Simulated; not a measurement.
# Calculated records

### I(V) of Ag(100) / 6.0 Å vacuum / Ag(100)

The cell holds 24 atoms: 24 Ag. Cell: a = 2.889 Å, b = 2.889 Å, c = 64.948 Å, α = 90.0°, β = 90.0°, γ = 90.0°. It derives from Ag. Regions: left lead, 12 atoms (12 Ag); right lead, 12 atoms (12 Ag). Vacuum lies along c.

* method: plane-wave DFT, PBE, PAW files; density and current solved under bias between two reservoirs (Landauer), atoms on ideal sites (and 2 further levels or steps)
* program: unnamed code
* settings of one run: cutoff 420 eV, 7×7×1 k-mesh, Fermi-Dirac occupations, smearing width 0.1 eV, left face Ag(100), right face Ag(100), gap 6 A, plane to plane
* cost: 2 runs, 12 min in all on 4 threads of Intel Xeon 6975P-C (Granite Rapids), shared host (the runs of this entry)
* notes: The program’s warnings: xc potential rough in thin density. On every other k-point the current differs by up to 9.6 % (at 2 V), a sign, though no proof, that the mesh serves.
* conductance at 0 V: 1.1e13 S/m²
* current density at 0.3 V: 3.22e12 A/m²
* current density at 0.6 V: 6.56e12 A/m²
* current density at 1 V: 1.14e13 A/m²
* current density at 1.5 V: 1.88e13 A/m²
* current density at 2 V: 2.74e13 A/m²
* voltage drop at 2 V: 1.97 V

The junction passes 2.7e13 A/m² at 2 V and has a conductance of 1.1e13 S/m² at 0 V. With 0.012 G0 per surface cell the junction is in the tunnelling regime.

[Hosts, paths, dates, database ids (printed as entryN), source tags and the programs' standing remarks are cut or masked in the printed files.]
